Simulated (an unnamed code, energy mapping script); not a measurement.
# LiTiO2 in the alpha-NaFeO2 structure: J from the energies of magnetic orders, part 2 of 3

Aim: the exchange couplings of LiTiO2 in the alpha-NaFeO2 structure from the energies of a few collinear orders, and the ordering temperature that they give.

PBE with U = 3 eV on Ti d, ortho-atomic projectors; plane waves, U on orthogonalised atomic orbitals unless named otherwise, collinear spin, no spin–orbit coupling.

So far. Step 4 (Run 1 (parallel; cell A, 8 atoms)): The run ends ferromagnetic.

### Step 5. Compensated +− start in cell A (8 atoms)

This order reverses 4 of the 6 neighbours at 3.02 Å, 4 of the 6 neighbours at 5.10 Å and 0 of the 6 neighbours at 5.93 Å, counted for an average magnetic atom.

input.yaml reads:

```yaml
crystal:
  lattice:
    - [1.510010433, -2.615414791, 0.0]
    - [1.510010433, 0.87180493, 4.793605412]
    - [-4.530031299, -2.615414791, 0.0]
  atoms:
    - { symbol: Li, position: [0.5, 0.0, 0.5] }
    - { symbol: Li, position: [0.0, 0.0, 0.0] }
    - { symbol: Ti, position: [0.5, 0.5, 0.0], spin: 1.0 }
    - { symbol: Ti, position: [0.0, 0.5, 0.5], spin: -1.0 }
    - { symbol: O, position: [0.5, 0.731908164, 0.743969388] }
    - { symbol: O, position: [0.0, 0.731908164, 0.243969388] }
    - { symbol: O, position: [0.5, 0.268091836, 0.256030612] }
    - { symbol: O, position: [0.0, 0.268091836, 0.756030612] }
magnetization:
  spin_polarized: true
kpoints:
  mp_grid: { grid: [9, 6, 5] }
hamiltonian:
  xc: pbe
  hubbard:
    sites:
      - { species: Ti, l: d, u_eff: 3.0 }
      - { site: 2, l: d, u_eff: 3.0, starting_ns: [{ spin: up, occupation_matrix: ti2_major }, { spin: down, occupation_matrix: ti2_minor }] }
      - { site: 3, l: d, u_eff: 3.0, starting_ns: [{ spin: up, occupation_matrix: ti2_minor }, { spin: down, occupation_matrix: ti2_major }] }
    projectors: ortho-atomic
    occupation_matrices:
      ti2_major:
        matrix:
          - [0.247, 0.157, -0.09, -0.104, 0.18]
          - [0.157, 0.417, -0.119, -0.149, 0.209]
          - [-0.09, -0.119, 0.28, 0.037, -0.149]
          - [-0.104, -0.149, 0.037, 0.263, -0.185]
          - [0.18, 0.209, -0.149, -0.185, 0.477]
      ti2_minor:
        matrix:
          - [0.096, 0.0, 0.0, 0.004, -0.007]
          - [0.0, 0.167, 0.005, 0.004, -0.061]
          - [0.0, 0.005, 0.173, -0.057, 0.004]
          - [0.004, 0.004, -0.057, 0.147, 0.001]
          - [-0.007, -0.061, 0.004, 0.001, 0.146]
scf:
  occupations: { method: fermi_dirac, width: 0.05 }
output:
  eigenvalues: true
  write_density: true
  write_potential: true
  elf: true
  volumetric_format: npy
```

Command:

```bash
> dft run input.yaml --threads 4 --pin off --max-ram 8192MiB --backend cpu --events-out ev --progress --plain --runs-dir out
```

Numbers of over 12 decimals in the logs are rounded to 6 here.

What it wrote:

```text
[...]
Crystal: 8 atoms, lattice volume = 75.726 Å³
Basis set: ecut = 420 eV, 1465 PW (Γ)
Bands: 36, of which v1, the nominal top of the filled ones, is band 27 counted from 1 (26 counted from 0)
Symmetry: 2 space group operations
k-points: 136 of 270
[...]
Starting moments: Σ|m| = 2 μB on 2 of 8 sites
[...]
SCF iter   1: F=—  HF=-7684.534293 eV  |F-HF|=—  |Δ(HF+E_count)|=         —  Δρ=4.43e-2 (↑4.43e-2 ↓4.43e-2)  dr2=3.37e0  dr2_m=4.09e-1  M=0.000 μB ∫|m|=2.010 μB  β_m=0.30  ethr=3.10e-3  ⟨swp⟩=6.3  Hψ=19458  notcnv=0  defer=1
[...]
SCF iter  64: F=—  HF=-7684.555230 eV  |F-HF|=—  |Δ(HF+E_count)|=   1.07e-3  Δρ=7.59e-4 (↑7.59e-4 ↓7.59e-4)  dr2=2.76e-4  dr2_m=2.08e-4  M=0.000 μB ∫|m|=1.953 μB  ethr=5.08e-8  ⟨swp⟩=4.0  Hψ=21755  notcnv=0
[...]
iteration 64: the SCF's residuals had fallen too slowly under its mixing. It goes on by minimising its free energy, and can end on another state than longer mixing would; under `scf.algorithm: density_mixing` no SCF does so, but by `scf.convergence.dm_fallback`
SCF iter  65: F=—  HF=-7684.562393 eV  |F-HF|=—  |Δ(HF+E_count)|=   7.16e-3  Δρ=6.28e-4 (↑6.28e-4 ↓6.28e-4)  dr2=8.22e-4  dr2_m=7.64e-5  M=0.000 μB ∫|m|=1.959 μB  ethr=5.08e-8  ⟨swp⟩=4.8  Hψ=28118  notcnv=0
[...]
SCF iter  74: F=-7684.583070 eV  HF=-7684.583070 eV  |F-HF|=1.30e-9  |Δ(HF+E_count)|=  9.09e-13  Δρ=1.00e-6 (↑1.00e-6 ↓1.00e-6)  dr2=2.30e-9  dr2_m=1.16e-10  M=0.000 μB ∫|m|=1.974 μB  ethr=4.25e-12  ⟨swp⟩=1.0  Hψ=15667  notcnv=0
SCF 1 converged in 74 iterations: F = -7684.583070 eV  dr2 = 2.30e-9
[...]
WARN: hamiltonian.hubbard: on 2 of 4 specified blocks the occupation matrix of this SCF's result fails the test of the specified filling. At site 2 ↑ (sites count from 0 in the list of atoms of the cell that this SCF solves) the least filled combination of the orbitals specified full has occupation 0.522, and the fullest combination of the orbitals specified empty has occupation 0.559; the filling counts as kept wher [...]
SCF converged after 74 iterations
Magnetization: 0.0000 μB (27.0000 up, 27.0000 down)
Absolute magnetization: 1.9658 μB (∫|ρ↑−ρ↓|, with the PAW one-centre terms)
[...]
Per-site moments (μB) at R_I (Å): [(-0.000372107, 0.893491), (0.000372107, 0.893491), (0.684402, 0.852988), (-0.684402, 0.852988), (-0.00549229, 0.852988), (0.00549229, 0.852988), (-0.00549229, 0.852988), (0.00549229, 0.852988)]
Free energy (F): -7684.583070 eV
[...]
Internal energy: -7684.583070 eV  (E = F + TS)
E sigma→0 (E₀):  -7684.583070 eV
Entropy (-TS):   -0.000000 eV (-0.000 meV/atom)
Fermi energy:    11.194863 eV
[...]
--- Specified on-site occupations, and those of the state reported ---
  electrons in the specified blocks: 4.8260 specified, 4.8594 found
[...]
--- Band table (eV; the first three rows and the last of 272) ---
  k-point 0 ↑: bands = [... 23 lower, 7.8170, 7.8308, 7.8859, 9.9868, 12.3512, 12.6276, 12.8006, 13.6795, ... 5 higher]
  k-point 1 ↑: bands = [... 23 lower, 7.3414, 7.7238, 7.9247, 10.1398, 12.3960, 12.6826, 12.7975, 13.6028, ... 5 higher]
  k-point 2 ↑: bands = [... 23 lower, 7.4653, 7.5625, 7.8719, 10.3530, 12.4333, 12.6647, 12.9270, 13.4648, ... 5 higher]
  k-point 135 ↓: bands = [... 23 lower, 6.6122, 6.7307, 7.0585, 10.3398, 12.3532, 13.0138, 13.3714, 13.5483, ... 5 higher]
Occupation matrices written to <dir>
```

Elapsed: 2 min, on 4 threads of Arm Neoverse V2, shared host; peak memory 1.4 GiB; 7.8 min of CPU time.

Spin moment in the sphere by atom:

| atom | spin moment in the sphere (μB) |
| --- | --- |
| Li1 | 0.000 |
| Li2 | 0.000 |
| Ti3 | 0.684 |
| Ti4 | -0.684 |
| O5 | -0.005 |
| O6 | 0.005 |
| O7 | -0.005 |
| O8 | 0.005 |

The run ends antiferromagnetic, 8.90 meV a magnetic atom below the parallel order of its cell.

Spin density in the bc plane at fractional x = 0.000, with atoms of Li and Ti and O within 0.2 Å of it.

Values in e/Å³, 14 rows by 14 columns, each cell a mean:
```
 0.00  0.00  0.00  0.00  0.00  0.00  0.01  0.01  0.01  0.00  0.00  0.00  0.00  0.00
 0.00  0.00  0.00  0.00 -0.01 -0.01  0.00  0.00  0.00  0.00  0.00  0.00  0.00  0.00
 0.00  0.00  0.01  0.01 -0.01  0.00  0.00  0.00  0.00  0.00  0.00  0.00  0.00  0.00
 0.00  0.01  0.02  0.03  0.03  0.01 -0.01 -0.01 -0.01 -0.02 -0.02 -0.01 -0.01  0.00
 0.00  0.01  0.01  0.01  0.01  0.00 -0.02 -0.04 -0.04 -0.11 -0.08 -0.03 -0.01  0.00
 0.00  0.00  0.00  0.00 -0.01 -0.02 -0.10 -0.28 -0.49 -0.46 -0.14 -0.04 -0.01  0.00
 0.00  0.00 -0.01 -0.03 -0.11 -0.36 -0.58 -0.72 -0.76 -0.42 -0.10 -0.02  0.00  0.00
 0.00  0.00 -0.02 -0.06 -0.26 -0.75 -0.63 -0.45 -0.18 -0.08 -0.03 -0.01  0.00  0.00
 0.00 -0.01 -0.02 -0.07 -0.18 -0.27 -0.10 -0.09 -0.01  0.00  0.00  0.01  0.01  0.00
 0.00  0.00 -0.01 -0.03 -0.05 -0.02 -0.01 -0.02  0.00  0.02  0.02  0.03  0.01  0.00
 0.00  0.00 -0.01 -0.01 -0.01  0.00 -0.01  0.00  0.00  0.02  0.01  0.03  0.01  0.00
 0.00  0.00  0.00  0.00  0.00  0.00  0.00  0.00  0.00 -0.02 -0.01  0.01  0.00  0.00
 0.00  0.00  0.00  0.00  0.00  0.00  0.01  0.01  0.00 -0.01  0.00  0.00  0.00  0.00
 0.00  0.00  0.00  0.00  0.00  0.00  0.01  0.01  0.01  0.00  0.00  0.00  0.00  0.00
```
Columns run along b (5.1 Å), rows up along c (5.2 Å). Atoms in or near the plane, at fractional coordinates: Li at (0.00, 0.00), Ti at (0.50, 0.50), O at (0.73, 0.24), O at (0.27, 0.76).

ELF in the bc plane at fractional x = 0.000, with atoms of Li and Ti and O within 0.2 Å of it. It is the smooth field of the valence electrons, not physical close to the nuclei.

Ten even steps from '0' (0.18 × 1e-1) to '9' (9.82 × 1e-1), each cell a mean:
```
82156531000029
01688762000001
15865762000000
27855740000000
37877523321000
15764255662000
02322530551110
00014733523552
10013555247875
10000011576786
00000003763784
00000014777861
63000013677511
96001111243118
```
Columns run along b (5.1 Å), rows up along c (5.2 Å). Atoms in or near the plane, at fractional coordinates: Li at (0.00, 0.00), Ti at (0.50, 0.50), O at (0.73, 0.24), O at (0.27, 0.76).

### Step 6. Run 3 (parallel; cell B, 8 atoms)

A new cell needs its own zero of energy.

This run holds the same structure in another cell (b 5.101 → 3.020 Å, c 5.231 → 9.744 Å, α 110.0 → 81.1°, β 90.0 → 81.1°, γ 90.0 → 60.0°).

input.yaml reads:

```yaml
crystal:
  lattice:
    - [1.510010433, -2.615414791, 0.0]
    - [3.020020866, 0.0, 0.0]
    - [1.510010433, -0.871804931, 9.587210824]
  atoms:
    - { symbol: Li, position: [0.0, 0.0, 0.0] }
    - { symbol: Li, position: [0.5, 0.5, 0.5] }
    - { symbol: Ti, position: [0.75, 0.75, 0.75], spin: 1.0 }
    - { symbol: Ti, position: [0.25, 0.25, 0.25], spin: 1.0 }
    - { symbol: O, position: [0.878015306, 0.878015306, 0.365954082] }
    - { symbol: O, position: [0.378015306, 0.378015306, 0.865954082] }
    - { symbol: O, position: [0.621984694, 0.621984694, 0.134045918] }
    - { symbol: O, position: [0.121984694, 0.121984694, 0.634045918] }
magnetization:
  spin_polarized: true
kpoints:
  mp_grid: { grid: [10, 10, 10] }
hamiltonian:
  xc: pbe
  hubbard:
    sites:
      - { species: Ti, l: d, u_eff: 3.0 }
      - { site: 2, l: d, u_eff: 3.0, starting_ns: [{ spin: up, occupation_matrix: ti2_major }, { spin: down, occupation_matrix: ti2_minor }] }
      - { site: 3, l: d, u_eff: 3.0, starting_ns: [{ spin: up, occupation_matrix: ti2_major }, { spin: down, occupation_matrix: ti2_minor }] }
    projectors: ortho-atomic
    occupation_matrices:
      ti2_major:
        matrix:
          - [0.247, 0.157, -0.09, -0.104, 0.18]
          - [0.157, 0.417, -0.119, -0.149, 0.209]
          - [-0.09, -0.119, 0.28, 0.037, -0.149]
          - [-0.104, -0.149, 0.037, 0.263, -0.185]
          - [0.18, 0.209, -0.149, -0.185, 0.477]
      ti2_minor:
        matrix:
          - [0.096, 0.0, 0.0, 0.004, -0.007]
          - [0.0, 0.167, 0.005, 0.004, -0.061]
          - [0.0, 0.005, 0.173, -0.057, 0.004]
          - [0.004, 0.004, -0.057, 0.147, 0.001]
          - [-0.007, -0.061, 0.004, 0.001, 0.146]
scf:
  occupations: { method: fermi_dirac, width: 0.05 }
output:
  eigenvalues: true
```

What it wrote:

```text
[...]
Crystal: 8 atoms, lattice volume = 75.726 Å³
Basis set: ecut = 420 eV, 1443 PW (Γ)
Bands: 36, of which v1, the nominal top of the filled ones, is band 27 counted from 1 (26 counted from 0)
Symmetry: 4 space group operations
k-points: 504 of 1000
[...]
Starting moments: Σ|m| = 2 μB on 2 of 8 sites
[...]
k-point 0 ↑: bands = [... 23 lower, 7.8289, 7.8716, 7.9035, 9.7902, 9.8286, 12.0342, 12.0367, 12.6701, ... 5 higher]
  k-point 1 ↑: bands = [... 23 lower, 7.8243, 7.8693, 7.8741, 9.7918, 9.8280, 12.0343, 12.0367, 12.6746, ... 5 higher]
  k-point 2 ↑: bands = [... 23 lower, 7.7836, 7.8280, 7.8622, 9.7960, 9.8263, 12.0347, 12.0367, 12.6879, ... 5 higher]
  k-point 503 ↓: bands = [... 23 lower, 7.0070, 7.0164, 7.0164, 12.2967, 12.2967, 14.0821, 14.0821, 14.9276, ... 5 higher]
Occupation matrices written to <dir>
[key lines of the parts left out:]
SCF converged after 15 iterations
Magnetization: 2.0000 μB (28.0000 up, 26.0000 down)
Free energy (F): -7684.565468 eV
Fermi energy:    11.442260 eV
```

The job ended after 62 s (4 threads; peak memory 2.3 GiB; 4 min of CPU time).

The run ends ferromagnetic. For each magnetic atom its energy differs from the parallel run of the first cell by -0.10 meV, an error that one common reference would have brought in.

### Step 7. Compensated +− start in cell B (8 atoms)

This order reverses 0 of the 6 neighbours at 3.02 Å, 6 of the 6 neighbours at 5.10 Å and 6 of the 6 neighbours at 5.93 Å, counted for an average magnetic atom.

Edit input.yaml of step 6 so:

```diff
@@ -9,3 +9,3 @@
     - { symbol: Ti, position: [0.75, 0.75, 0.75], spin: 1.0 }
-    - { symbol: Ti, position: [0.25, 0.25, 0.25], spin: 1.0 }
+    - { symbol: Ti, position: [0.25, 0.25, 0.25], spin: -1.0 }
     - { symbol: O, position: [0.878015306, 0.878015306, 0.365954082] }
@@ -24,3 +24,3 @@
       - { site: 2, l: d, u_eff: 3.0, starting_ns: [{ spin: up, occupation_matrix: ti2_major }, { spin: down, occupation_matrix: ti2_minor }] }
-      - { site: 3, l: d, u_eff: 3.0, starting_ns: [{ spin: up, occupation_matrix: ti2_major }, { spin: down, occupation_matrix: ti2_minor }] }
+      - { site: 3, l: d, u_eff: 3.0, starting_ns: [{ spin: up, occupation_matrix: ti2_minor }, { spin: down, occupation_matrix: ti2_major }] }
     projectors: ortho-atomic
```

What it wrote:

```text
[...]
Crystal: 8 atoms, lattice volume = 75.726 Å³
Basis set: ecut = 420 eV, 1443 PW (Γ)
Bands: 36, of which v1, the nominal top of the filled ones, is band 27 counted from 1 (26 counted from 0)
Symmetry: 2 space group operations
k-points: 504 of 1000
[...]
Starting moments: Σ|m| = 2 μB on 2 of 8 sites
[...]
k-point 1 ↑: bands = [... 23 lower, 7.8562, 7.8703, 7.8811, 9.8129, 12.0353, 12.7254, 12.7484, 13.3220, ... 5 higher]
  k-point 2 ↑: bands = [... 23 lower, 7.7950, 7.8499, 7.8632, 9.8140, 12.0355, 12.7257, 12.7527, 13.3208, ... 5 higher]
  k-point 503 ↓: bands = [... 23 lower, 6.9893, 6.9917, 7.0109, 10.5075, 12.2920, 12.3825, 13.4799, 14.0781, ... 5 higher]
Occupation matrices written to <dir>
[key lines of the parts left out:]
SCF converged after 15 iterations
Magnetization: 0.0000 μB (27.0000 up, 27.0000 down)
Free energy (F): -7684.568621 eV
Fermi energy:    11.436571 eV
```

Elapsed: 34 s, on 4 threads; peak memory 2.1 GiB.

The run ends antiferromagnetic, 1.58 meV a magnetic atom below the parallel order of its cell.

### Step 8. Parallel start in cell C (12 atoms)

A new cell needs its own zero of energy.

input.yaml reads:

```yaml
crystal:
  lattice:
    - [-1.510010433, -0.87180493, -4.793605412]
    - [-4.530031299, -2.615414791, 0.0]
    - [-4.530031299, 2.615414791, 0.0]
  atoms:
    - { symbol: Li, position: [0.0, 0.666666667, 0.666666667] }
    - { symbol: Li, position: [0.0, 0.333333333, 0.333333333] }
    - { symbol: Li, position: [0.0, 0.0, 0.0] }
    - { symbol: Ti, position: [0.5, 0.166666667, 0.666666667], spin: 1.0 }
    - { symbol: Ti, position: [0.5, 0.833333333, 0.333333333], spin: 1.0 }
    - { symbol: Ti, position: [0.5, 0.5, 0.0], spin: 1.0 }
    - { symbol: O, position: [0.268091836, 0.910636055, 0.666666667] }
    - { symbol: O, position: [0.268091836, 0.577302721, 0.333333333] }
    - { symbol: O, position: [0.268091836, 0.243969388, 0.0] }
    - { symbol: O, position: [0.731908164, 0.422697279, 0.666666667] }
    - { symbol: O, position: [0.731908164, 0.089363945, 0.333333333] }
    - { symbol: O, position: [0.731908164, 0.756030612, 0.0] }
magnetization:
  spin_polarized: true
kpoints:
  mp_grid: { grid: [6, 6, 6] }
hamiltonian:
  xc: pbe
  hubbard:
    sites:
      - { species: Ti, l: d, u_eff: 3.0 }
      - { site: 3, l: d, u_eff: 3.0, starting_ns: [{ spin: up, occupation_matrix: ti2_major }, { spin: down, occupation_matrix: ti2_minor }] }
      - { site: 4, l: d, u_eff: 3.0, starting_ns: [{ spin: up, occupation_matrix: ti2_major }, { spin: down, occupation_matrix: ti2_minor }] }
      - { site: 5, l: d, u_eff: 3.0, starting_ns: [{ spin: up, occupation_matrix: ti2_major }, { spin: down, occupation_matrix: ti2_minor }] }
    projectors: ortho-atomic
    occupation_matrices:
      ti2_major:
        matrix:
          - [0.247, 0.157, -0.09, -0.104, 0.18]
          - [0.157, 0.417, -0.119, -0.149, 0.209]
          - [-0.09, -0.119, 0.28, 0.037, -0.149]
          - [-0.104, -0.149, 0.037, 0.263, -0.185]
          - [0.18, 0.209, -0.149, -0.185, 0.477]
      ti2_minor:
        matrix:
          - [0.096, 0.0, 0.0, 0.004, -0.007]
          - [0.0, 0.167, 0.005, 0.004, -0.061]
          - [0.0, 0.005, 0.173, -0.057, 0.004]
          - [0.004, 0.004, -0.057, 0.147, 0.001]
          - [-0.007, -0.061, 0.004, 0.001, 0.146]
scf:
  occupations: { method: fermi_dirac, width: 0.05 }
output:
  eigenvalues: true
```

What it wrote:

```text
[...]
Crystal: 12 atoms, lattice volume = 113.588 Å³
Basis set: ecut = 420 eV, 2233 PW (Γ)
Bands: 54, of which v1, the nominal top of the filled ones, is band 41 counted from 1 (40 counted from 0)
Symmetry: 6 space group operations
k-points: 112 of 216
[...]
Starting moments: Σ|m| = 3 μB on 3 of 12 sites
[...]
k-point 1 ↑: bands = [... 37 lower, 7.6528, 7.9790, 9.9707, 10.4561, 10.8296, 12.1506, 12.5286, 12.5614, ... 9 higher]
  k-point 2 ↑: bands = [... 37 lower, 7.1607, 7.9260, 10.0789, 10.2911, 10.7747, 12.3656, 12.4126, 12.4964, ... 9 higher]
  k-point 111 ↓: bands = [... 37 lower, 7.5960, 7.5960, 12.0497, 12.9402, 12.9402, 13.2674, 13.2674, 14.0022, ... 9 higher]
Occupation matrices written to <dir>
[key lines of the parts left out:]
SCF converged after 15 iterations
Magnetization: 3.0000 μB (42.0000 up, 39.0000 down)
Free energy (F): -11526.848330 eV
Fermi energy:    11.441946 eV
```

Run time: 35 s. Hardware: 4 threads; peak memory 1.3 GiB.

The run ends ferromagnetic. For each magnetic atom its energy differs from the parallel run of the first cell by -0.15 meV, an error that one common reference would have brought in.

### Step 9. Order 6: uncompensated ++−, cell C of 12 atoms

Reversing part of the moments probes the couplings between the two sets.

Edit input.yaml of step 8 so:

```diff
@@ -11,3 +11,3 @@
     - { symbol: Ti, position: [0.5, 0.833333333, 0.333333333], spin: 1.0 }
-    - { symbol: Ti, position: [0.5, 0.5, 0.0], spin: 1.0 }
+    - { symbol: Ti, position: [0.5, 0.5, 0.0], spin: -1.0 }
     - { symbol: O, position: [0.268091836, 0.910636055, 0.666666667] }
@@ -29,3 +29,3 @@
       - { site: 4, l: d, u_eff: 3.0, starting_ns: [{ spin: up, occupation_matrix: ti2_major }, { spin: down, occupation_matrix: ti2_minor }] }
-      - { site: 5, l: d, u_eff: 3.0, starting_ns: [{ spin: up, occupation_matrix: ti2_major }, { spin: down, occupation_matrix: ti2_minor }] }
+      - { site: 5, l: d, u_eff: 3.0, starting_ns: [{ spin: up, occupation_matrix: ti2_minor }, { spin: down, occupation_matrix: ti2_major }] }
     projectors: ortho-atomic
```

What it wrote:

```text
Warning: crystal.symmetry: narrowed to the stabiliser of the occupation matrices — unitary ops 4 → 2; lowered by the specified shells (site 3, l: d), (site 4, l: d), (site 5, l: d); largest admitted image defect 2.2e-16, smallest excluded 3.2e-1 — at a splitting's scale: the group the occupation matrices' own texture admits
Engine: dft, aarch64-unknown-linux-gnu
Pseudopotentials: kind: paw
[...]
k-point 1 ↑: bands = [... 37 lower, 7.6859, 7.9363, 10.0114, 10.5801, 12.4298, 12.5137, 12.7855, 12.8922, ... 9 higher]
  k-point 2 ↑: bands = [... 37 lower, 7.3138, 7.8963, 10.0070, 10.5972, 12.4499, 12.4719, 12.7981, 12.8537, ... 9 higher]
  k-point 111 ↓: bands = [... 37 lower, 7.5502, 7.5757, 10.1766, 12.2310, 12.5078, 12.7830, 13.2637, 13.2643, ... 9 higher]
End of that report.
Error: SIGTERM received: cancelled by the caller after 11 completed passes of a stability check
[key lines of the parts left out:]
Magnetization: 1.0000 μB (41.0000 up, 40.0000 down)
Free energy (F): -11526.863837 eV
Fermi energy:    11.338672 eV
```

It took 9.7 min on 4 threads; peak memory 3.6 GiB.

The run was stopped unfinished when the time set aside for it ran out, so what it printed is not taken as a result.

(Continued in part 3 of 3.)

[Logs and program files are shortened in this print: banners, set-up blocks, solver, clock and traceback lines can be left out without a mark of their own.]

[Logs are printed without paths, hosts, clocks, repeated set-up lines and the standing remarks that a program may print on its own settings, such as how far it seeks lower states.]

[Hosts, paths, dates, database ids (printed as entryN), source tags and the programs' standing remarks are cut or masked in the printed files.]

[Where a cell is said to come from a database of computed structures, the database is the Materials Project.]
